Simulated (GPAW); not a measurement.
# Ti2CS2 MXene monolayer: work function by functional and basis, part 2 of 2

Aim: the work function of both faces of Ti2CS2 MXene monolayer, and its spread over functionals and bases.

GPAW 26.7.0; GPAW, PAW setups; layer in a repeated cell with vacuum, relaxation of atoms and in-plane cell (the session's first sound run).

So far, upper work function (eV): step 3 (the slab's potential, PBE, GPAW) 6.16; step 4 (revPBE) 6.06; step 5 (GPAW, PAW setups) 6.38.

### Step 6. Self-consistent run: xc = "vdW-DF2"

Level of this step: GPAW, PAW setups; slab in vacuum (GPAW).

The same geometry under vdW-DF2, to see how far the functional moves the levels against the vacuum (the van der Waals functionals take revPBE setups).

The input, run.py:

```python
import json
import numpy as np
from ase import Atoms
from gpaw import GPAW, PW

slab = Atoms(
    ['S', 'Ti', 'C', 'Ti', 'S'],
    positions=[
        [-0.00000, 1.84597, 7.00000],
        [1.59866, 0.92298, 8.54444],
        [0.00000, 0.00000, 9.76272],
        [-0.00000, 1.84597, 10.98098],
        [1.59866, 0.92298, 12.52542]],
    cell=[[3.19732, -0.0, 0.0], [-1.59866, 2.76896, 0.0], [0.0, 0.0, 19.5254]],
    pbc=[True, True, False])

slab.calc = GPAW(mode=PW(500), xc='vdW-DF2', kpts={'size': (12, 12, 1), 'gamma': True},
                 occupations={'name': 'fermi-dirac', 'width': 0.05}, nbands='160%',
                 convergence={'density': 1e-05}, maxiter=200,
                 poissonsolver={'dipolelayer': 'xy'},
                 symmetry={'tolerance': 1e-3}, txt='slab.txt')
result = {}
energy = slab.get_potential_energy()
fermi = slab.calc.get_fermi_level()
v = slab.calc.get_electrostatic_potential().mean((0, 1)) - fermi
n = slab.calc.get_pseudo_density().mean((0, 1))
L = slab.cell[2, 2]
z = np.arange(len(v)) * L / len(v)
low, high = slab.positions[:, 2].min(), slab.positions[:, 2].max()
below, above = np.interp([low - 4.8, high + 4.8], z, v)
slopes = [np.interp(x, z, np.gradient(v, z)) for x in (low - 4.8, high + 4.8)]
eps = np.array([[slab.calc.get_eigenvalues(k, s) for k in range(len(slab.calc.get_ibz_k_points()))]
                for s in range(slab.calc.get_number_of_spins())]) - fermi
top, bottom = eps[eps < 0].max(), eps[eps > 0].min()
dipole = slab.get_dipole_moment()[2]
print(f'energy {energy:.4f} eV, Fermi level {fermi:.4f} eV, dipole {dipole:.5f} e A')
print(f'potential 4.8 A off the faces, from the Fermi level: lower {below:.4f} eV, upper {above:.4f} eV')
print(f'slope of the potential there: lower {slopes[0]:.5f}, upper {slopes[1]:.5f} eV/A')
print(f'nearest levels on the mesh: {top:.4f} and {bottom:.4f} eV')
print('magnetic moment', round(slab.get_magnetic_moment(), 3))
result.update(energy=energy, fermi=fermi, dipole=dipole, below=below, above=above, slopes=slopes, edges=[top, bottom],
              z=z.tolist(), v=v.tolist(), n=n.tolist(), positions=slab.positions.tolist(),
              forces=slab.get_forces(apply_constraint=False).tolist(), moments=slab.get_magnetic_moments().tolist())
json.dump(result, open('result.json', 'w'))
```

Run with:

```bash
OMP_NUM_THREADS=1 OPENBLAS_NUM_THREADS=1 python run.py
```

The log of the run:

```text
energy -177.8746 eV, Fermi level -0.6090 eV, dipole 0.00034 e A
potential 4.8 A off the faces, from the Fermi level: lower 6.5238 eV, upper 6.5170 eV
slope of the potential there: lower -0.00010, upper 0.00011 eV/A
nearest levels on the mesh: -0.0763 and 0.0884 eV
magnetic moment 0.0
```

It took 1.7 min on 1 thread of Arm Neoverse V1, shared host; peak memory 0.42 GiB.

This step gave:

```yaml
dipole_along_the_normal: 3.44e-4 e·Å
levels_nearest_the_fermi_level_on_the_mesh: -0.07634, 0.08844 eV from the Fermi level
upper_work_function: 6.517 eV
lower_work_function: 6.524 eV
```

The electrostatic potential energy of an electron (without an applied field's), less the Fermi level, planar mean oscillates, so the rows of the table below give means over windows of 1.58 Å about each position, cut where the curve ends. Its maxima inside the range that stand out by 2 % of the span (Å: eV): 7.7: -4.37, 9.3: -5.62, 10.2: -5.62, 11.8: -4.37. Its minima: 7.0: -17.7, 8.6: -16.2, 9.8: -10.4, 11.0: -16.2, 12.6: -17.7.

Electrostatic potential energy of an electron (without an applied field's), less the Fermi level, planar mean against z; means over each step:

```
z (Å)  electrostatic potential energy of an electron (without an applied field's), less the Fermi level, planar mean (eV)
 0.79                                                                                                                6.52
 2.37                                                                                                                6.52
 3.95                                                                                                                6.51
 5.53                                                                                                                5.29
 7.11                                                                                                               -9.04
 8.69                                                                                                               -10.4
10.27                                                                                                               -9.81
11.85                                                                                                               -10.3
13.43                                                                                                               0.472
15.01                                                                                                                6.46
16.59                                                                                                                6.52
18.17                                                                                                                6.52
```

The upper face's work function is 6.517 eV, against 6.156 eV in the first plane-wave PBE run at this geometry.

### Step 7. Self-consistent run: xc = "LDA"

The same geometry under LDA, to see how far the functional moves the levels against the vacuum.

Edit run.py of step 6 so:

```diff
@@ -16,3 +16,3 @@
 
-slab.calc = GPAW(mode=PW(500), xc='vdW-DF2', kpts={'size': (12, 12, 1), 'gamma': True},
+slab.calc = GPAW(mode=PW(500), xc='LDA', kpts={'size': (12, 12, 1), 'gamma': True},
                  occupations={'name': 'fermi-dirac', 'width': 0.05}, nbands='160%',
```

The log of the run:

```text
energy -39.8303 eV, Fermi level -0.6401 eV, dipole 0.00035 e A
potential 4.8 A off the faces, from the Fermi level: lower 6.3928 eV, upper 6.3859 eV
slope of the potential there: lower -0.00004, upper 0.00004 eV/A
nearest levels on the mesh: -0.0845 and 0.1226 eV
magnetic moment 0.0
```

Run time: 80 s. Hardware: 1 thread; peak memory 0.24 GiB.

Numbers from this step:

```
dipole along the normal                    : 3.46e-4 e·Å
levels nearest the Fermi level on the mesh : -0.08446, 0.1226 eV from the Fermi level
upper work function                        : 6.386 eV
lower work function                        : 6.393 eV
```

The electrostatic potential energy of an electron (without an applied field's), less the Fermi level, planar mean oscillates, so the rows of the table below give means over windows of 1.58 Å about each position, cut where the curve ends. Its maxima inside the range that stand out by 2 % of the span (Å: eV): 7.7: -4.03, 9.3: -5.28, 10.2: -5.28, 11.8: -4.03. Its minima: 7.0: -17.5, 8.6: -15.8, 9.8: -10.1, 11.0: -15.8, 12.6: -17.6.

Table of electrostatic potential energy of an electron (without an applied field's), less the Fermi level, planar mean by z; means over each step:

```
z (Å)  electrostatic potential energy of an electron (without an applied field's), less the Fermi level, planar mean (eV)
 0.79                                                                                                                6.39
 2.37                                                                                                                6.39
 3.95                                                                                                                6.39
 5.53                                                                                                                5.23
 7.11                                                                                                               -8.87
 8.69                                                                                                               -10.0
10.27                                                                                                               -9.45
11.85                                                                                                               -10.0
13.43                                                                                                               0.468
15.01                                                                                                                6.34
16.59                                                                                                                6.39
18.17                                                                                                                6.39
```

The upper face's work function is 6.386 eV, against 6.156 eV in the first plane-wave PBE run at this geometry.

### Step 8. Self-consistent run: xc = "RPBE"

The same geometry under RPBE, to see how far the functional moves the levels against the vacuum.

Edit run.py of step 7 so:

```diff
@@ -16,3 +16,3 @@
 
-slab.calc = GPAW(mode=PW(500), xc='LDA', kpts={'size': (12, 12, 1), 'gamma': True},
+slab.calc = GPAW(mode=PW(500), xc='RPBE', kpts={'size': (12, 12, 1), 'gamma': True},
                  occupations={'name': 'fermi-dirac', 'width': 0.05}, nbands='160%',
```

The log of the run:

```text
energy -33.9754 eV, Fermi level -0.3014 eV, dipole 0.00034 e A
potential 4.8 A off the faces, from the Fermi level: lower 6.0745 eV, upper 6.0676 eV
slope of the potential there: lower -0.00005, upper 0.00005 eV/A
nearest levels on the mesh: -0.0921 and 0.1109 eV
magnetic moment 0.0
```

Wall time 88 s (1 thread); peak memory 0.24 GiB.

Numbers from this step:

- dipole along the normal: 3.45e-4 e·Å
- levels nearest the Fermi level on the mesh: -0.09207, 0.1109 eV from the Fermi level
- upper work function: 6.068 eV
- lower work function: 6.074 eV

The upper face's work function is 6.068 eV, against 6.156 eV in the first plane-wave PBE run at this geometry.

### Step 9. Real-space grid: mode = "fd"

A real-space grid is a second complete basis, so it checks the plane-wave result.

Edit run.py of step 8 so:

```diff
@@ -3,3 +3,3 @@
 from ase import Atoms
-from gpaw import GPAW, PW
+from gpaw import GPAW
 
@@ -16,3 +16,3 @@
 
-slab.calc = GPAW(mode=PW(500), xc='RPBE', kpts={'size': (12, 12, 1), 'gamma': True},
+slab.calc = GPAW(mode='fd', h=0.18, xc='PBE', kpts={'size': (12, 12, 1), 'gamma': True},
                  occupations={'name': 'fermi-dirac', 'width': 0.05}, nbands='160%',
```

The log of the run:

```text
energy -36.0170 eV, Fermi level -6.1595 eV, dipole 0.00034 e A
potential 4.8 A off the faces, from the Fermi level: lower 6.1629 eV, upper 6.1560 eV
slope of the potential there: lower -0.00005, upper 0.00005 eV/A
nearest levels on the mesh: -0.0894 and 0.1146 eV
magnetic moment 0.0
```

The job ended after 2.7 min (1 thread; peak memory 0.59 GiB).

Numbers from this step:

```yaml
dipole_along_the_normal: 3.36e-4 e·Å
levels_nearest_the_fermi_level_on_the_mesh: -0.08938, 0.1146 eV from the Fermi level
upper_work_function: 6.156 eV
lower_work_function: 6.163 eV
```

The upper face's work function is 6.156 eV, against 6.156 eV in the first plane-wave PBE run at this geometry.

### Step 10. Atomic orbitals: mode = "lcao"

Atom-centred orbitals end a few angstrom from the surface, which tests how much the density's tail matters.

Edit run.py of step 9 so:

```diff
@@ -16,4 +16,4 @@
 
-slab.calc = GPAW(mode='fd', h=0.18, xc='PBE', kpts={'size': (12, 12, 1), 'gamma': True},
-                 occupations={'name': 'fermi-dirac', 'width': 0.05}, nbands='160%',
+slab.calc = GPAW(mode='lcao', basis='dzp', h=0.18, xc='PBE', kpts={'size': (12, 12, 1), 'gamma': True},
+                 occupations={'name': 'fermi-dirac', 'width': 0.05}, nbands='120%',
                  convergence={'density': 1e-05}, maxiter=200,
```

The log of the run:

```text
energy -35.1941 eV, Fermi level -6.1608 eV, dipole 0.00034 e A
potential 4.8 A off the faces, from the Fermi level: lower 6.1642 eV, upper 6.1574 eV
slope of the potential there: lower -0.00000, upper 0.00000 eV/A
nearest levels on the mesh: -0.0944 and 0.1216 eV
magnetic moment 0.0
```

The job ended after 4.5 min (1 thread; peak memory 0.31 GiB).

Numbers from this step:

```
levels nearest the Fermi level on the mesh : -0.09442, 0.1216 eV from the Fermi level
upper work function                        : 6.157 eV
lower work function                        : 6.164 eV
```

The upper face's work function is 6.157 eV, against 6.156 eV in the first plane-wave PBE run at this geometry.

### Step 11. Cost and result by level

Times are for 1 thread of Arm Neoverse V1, shared host. Results by setting:

```
no.         run  upper work function (eV)  lower work function (eV)     time  memory (GiB)
  1          pw                     6.156                     6.163     89 s          0.25
  2      revPBE                     6.065                     6.072     89 s          0.24
  3  optPBE vdW                     6.377                     6.384  1.8 min          0.42
  4     vdW DF2                     6.517                     6.524  1.7 min          0.42
  5         LDA                     6.386                     6.393     80 s          0.24
  6        RPBE                     6.068                     6.074     88 s          0.24
  7          fd                     6.156                     6.163  2.7 min          0.59
  8        lcao                     6.157                     6.164  4.5 min          0.31
```

### Step 12. Side by side

Results and costs are gathered.

This step: comparison of work functions, dipole and cost (GPAW 26.7.0).

Ladder, by row:

```
      step  code  work function, upper (eV)  work function, lower (eV)  dipole (e Å)  wall time (s)  peak memory (GiB)  threads
        pw  GPAW                      6.156                      6.163       3.45e-4           88.8               0.25        1
    revPBE  GPAW                      6.065                      6.072       3.45e-4          88.68               0.24        1
optPBE-vdW  GPAW                      6.377                      6.384       3.45e-4          106.7               0.42        1
   vdW-DF2  GPAW                      6.517                      6.524       3.44e-4          102.3               0.42        1
       LDA  GPAW                      6.386                      6.393       3.46e-4          80.29               0.24        1
      RPBE  GPAW                      6.068                      6.074       3.45e-4          87.58               0.24        1
        fd  GPAW                      6.156                      6.163       3.36e-4          159.1               0.59        1
      lcao  GPAW                      6.157                      6.164       3.36e-4          268.1               0.31        1
```

### Step 13. A changed run

One more run, with changed settings.

This step: GPAW, PAW setups; slab in vacuum (GPAW 26.7.0).

Edit run.py of step 10 so:

```diff
@@ -3,3 +3,3 @@
 from ase import Atoms
-from gpaw import GPAW
+from gpaw import GPAW, PW
 
@@ -16,5 +16,5 @@
 
-slab.calc = GPAW(mode='lcao', basis='dzp', h=0.18, xc='PBE', kpts={'size': (12, 12, 1), 'gamma': True},
-                 occupations={'name': 'fermi-dirac', 'width': 0.05}, nbands='120%',
-                 convergence={'density': 1e-05}, maxiter=200,
+slab.calc = GPAW(mode=PW(140), xc='PBE', kpts={'size': (12, 12, 1), 'gamma': True},
+                 occupations={'name': 'fermi-dirac', 'width': 0.05}, nbands='160%',
+                 convergence={'density': 1e-05}, maxiter=100,
                  poissonsolver={'dipolelayer': 'xy'},
```

The log of the run:

```text
energy -10.9113 eV, Fermi level 0.0550 eV, dipole 0.00035 e A
potential 4.8 A off the faces, from the Fermi level: lower 6.0769 eV, upper 6.0699 eV
slope of the potential there: lower -0.02498, upper 0.02498 eV/A
nearest levels on the mesh: -0.0047 and 0.0357 eV
magnetic moment 0.0
```

The job ended after 13 s (1 thread; peak memory 0.14 GiB).

The run finished. A setting was moved off its sound value on purpose, so it serves as a test and not as the result.

The fault put into the input: a cutoff far too low (ecut = 140).

### Step 14. Results

| Property | Result |
| --- | --- |
| work function, upper and lower face | 6.156 and 6.163 eV |
| dipole along the normal | 3.4e-4 e Å |

In words: With plane waves and PBE the work function is 6.16 eV on the upper face and 6.16 eV on the lower. Over the sound runs of the table the upper face's work function spans 6.065 (revPBE) to 6.517 eV (vdW-DF2). The starting lattice was a guess from atomic radii; the relaxation moved it by 3 %. The small printed dipole stands for a step of -7.1 meV from the lower to the upper face, and the probes find -6.9 meV; values this small are near the numerical noise of both. The runs had no spin polarisation, so a magnetic state, which thin layers of d-metal atoms can have, wasn't tested. The layer's cell and atoms come from the relaxation; spin-orbit coupling and temperature are left out.

[Logs are printed without paths, hosts, clocks, repeated set-up lines and the standing remarks that a program may print on its own settings, such as how far it seeks lower states.]

[Hosts, paths, dates, database ids (printed as entryN), source tags and the programs' standing remarks are cut or masked in the printed files.]
